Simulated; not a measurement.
# How does a perpendicular field change the gap of a stack? 1T-CaBr2 5 layers, AA; H-type MoTe2 3 layers, AA'; and others

A field along the normal shifts the electron levels of the layers of a stack against each other, which can narrow the gap. How much does it do so in these stacks?

How it was computed: unnamed code, plane waves with PAW datasets (the program's set soft_2), functional as listed. Cell and atoms are relaxed without field and then held; the field is the one outside the slab, along the direction from the lower to the upper layer, with a dipole correction. It raises electron energies on the upper side; 18 Å of vacuum. The vacuum step is the upper level less the lower, without field. Each gap is the smaller of those found on the symmetry path and on the k-mesh.

What came out:

```tsv
stack	functional	outer atoms apart (Å)	vacuum step (eV)	gap, no field (eV)	largest field (V/Å)	gap there (eV)	mean slope (eV per V/Å)
1T-CaBr2 5 layers, AA	PBE-D3(BJ)	28.2	0.00	4.50	0.3	2.43	−6.89
1T-ZnBr2 bilayer, AA	PBE-D3(BJ)	9.2	0.00	3.39	0.3	2.98	−1.38
1T-SnSSe 4 layers, AA	PBE-D3(BJ)	20.8	+0.90	0.44	0.3	0.11	−1.12
H-type WS2 3 layers, ABA	PBE-D3(BJ)	15.3	0.00	1.16	0.4	0.89	−0.67
MoSi2P4 bilayer, AB	PBEsol-D3(BJ)	21.6	+0.04	0.71	0.25	0.59	−0.50
Hf2CO2 MXene bilayer, AA	PBE-D3(BJ)	10.8	0.00	0.77	0.3	0.64	−0.45
H-type MoTe2 3 layers, AA'	PBE-D3(BJ)	17.3	0.00	0.73	0.3	0.63	−0.33
```

What this shows: The mean slope runs from −6.89 (1T-CaBr2 5 layers, AA) to −0.33 eV per V/Å (H-type MoTe2 3 layers, AA'). The gap changes in every stack. Unscreened, electron energies at the outer atoms would part by the field times their distance, 28.2 eV per V/Å for 1T-CaBr2 5 layers, AA; its mean slope is 24 % of that, as the stack screens the field and band edges need not sit on the outer layers.

Caveats: The change need not be linear, and the largest fields differ between rows. Functionals are mixed. Spin-orbit coupling is left out; slopes are formed before rounding. Magnetic stacks, RPBE runs, gaps under 0.3 eV, affinities under 2.5 eV (where a strong field can spill charge into the vacuum) and elements from Hg on are not in this series. A stack with a vacuum step answers the two signs of the field differently. The table is a selection: not every member that was run is listed.

Measured cost of this study's runs, whether or not they are used above, on shared hosts:

| run | level | formula | atoms | k-mesh | cutoff | hardware | runs | wall time |
| --- | --- | --- | --- | --- | --- | --- | --- | --- |
| cell relaxation | PBE-D3(BJ) | CaBr2; WS2 | 9 to 15 | 12×12×1 | 420 eV | 4 threads of Arm Neoverse V1 | 2 | 2.4 to 5.2 min each |
| SCF, bands and DOS | PBE-D3(BJ) | CaBr2; WS2 | 9 to 15 | 12×12×1 to 18×18×1 | 420 eV | 4 threads of Arm Neoverse V1 | 2 | 29 to 96 s each |
| SCF and bands | PBE-D3(BJ) | CaBr2; WS2 | 9 to 15 | 12×12×1 to 18×18×1 | 420 eV | 4 threads of Arm Neoverse V1 | 14 | 30 s to 1.7 min each |
| cell relaxation | PBE-D3(BJ) | ZnBr2 | 6 | 12×12×1 | 420 eV | 4 threads of AMD EPYC 9R14 (Zen 4) | 1 | 45 s |
| SCF, bands and DOS | PBE-D3(BJ) | ZnBr2 | 6 | 18×18×1 | 420 eV | 4 threads of AMD EPYC 9R14 (Zen 4) | 2 | 19 to 20 s each |
| SCF and bands | PBE-D3(BJ) | ZnBr2 | 6 | 18×18×1 | 420 eV | 4 threads of AMD EPYC 9R14 (Zen 4) | 4 | 12 s each |
| relaxation of atoms | PBE-D3(BJ) | ZnBr2 | 6 | 12×12×1 | 420 eV | 4 threads of AMD EPYC 9R14 (Zen 4) | 2 | 11 to 12 s each |
| SCF | LDA | ZnBr2 | 6 | 6×6×1 | 420 eV | 4 threads of AMD EPYC 9R14 (Zen 4) | 2 | 2.1 to 2.3 s each |
| SCF | PBE | ZnBr2 | 6 | 6×6×1 | 420 eV | 4 threads of AMD EPYC 9R14 (Zen 4) | 2 | 2.1 to 2.2 s each |
| SCF | r2SCAN | ZnBr2 | 6 | 6×6×1 | 500 eV | 4 threads of AMD EPYC 9R14 (Zen 4) | 2 | 5.6 to 5.7 s each |
| SCF | HSE06 | ZnBr2 | 6 | 6×6×1 | 420 eV | 4 threads of AMD EPYC 9R14 (Zen 4) | 2 | 38 to 40 s each |
| cell relaxation | PBE-D3(BJ) | SnSeS; Hf2CO2; Te2Mo | 9 to 12 | 12×12×1 | 420 eV | 4 threads of Intel Xeon at 2.50GHz (Skylake/Cascade Lake) | 3 | 11 to 25 min each |
| SCF, bands and DOS | PBE-D3(BJ) | SnSeS; Hf2CO2; Te2Mo | 9 to 12 | 12×12×1 to 18×18×1 | 420 eV | 4 threads of Intel Xeon at 2.50GHz (Skylake/Cascade Lake) | 3 | 89 s to 2.1 min each |
| SCF and bands | PBE-D3(BJ) | SnSeS; Hf2CO2; Te2Mo | 9 to 12 | 12×12×1 to 18×18×1 | 420 eV | 4 threads of Intel Xeon at 2.50GHz (Skylake/Cascade Lake) | 12 | 88 s to 2.3 min each |
| cell relaxation | PBEsol-D3(BJ) | Si2MoP4 | 14 | 12×12×1 | 420 eV | 8 threads of AMD EPYC 7B13 (Zen 3) | 1 | 2.1 min |
| SCF, bands and DOS | PBEsol-D3(BJ) | Si2MoP4 | 14 | 18×18×1 | 420 eV | 8 threads of AMD EPYC 7B13 (Zen 3) | 2 | 40 to 44 s each |
| SCF and bands | PBEsol-D3(BJ) | Si2MoP4 | 14 | 18×18×1 | 420 eV | 8 threads of AMD EPYC 7B13 (Zen 3) | 4 | 25 to 26 s each |
| relaxation of atoms | PBEsol-D3(BJ) | Si2MoP4 | 14 | 12×12×1 | 420 eV | 8 threads of AMD EPYC 7B13 (Zen 3) | 2 | 21 s each |
| SCF and bands | PBE, spin-orbit | Si2MoP4 | 14 | 12×12×1 | 420 eV | 8 threads of AMD EPYC 7B13 (Zen 3) | 2 | 1.7 to 2.3 min each |

[Logs are printed without paths, hosts, clocks, repeated set-up lines and the standing remarks that a program may print on its own settings, such as how far it seeks lower states.]
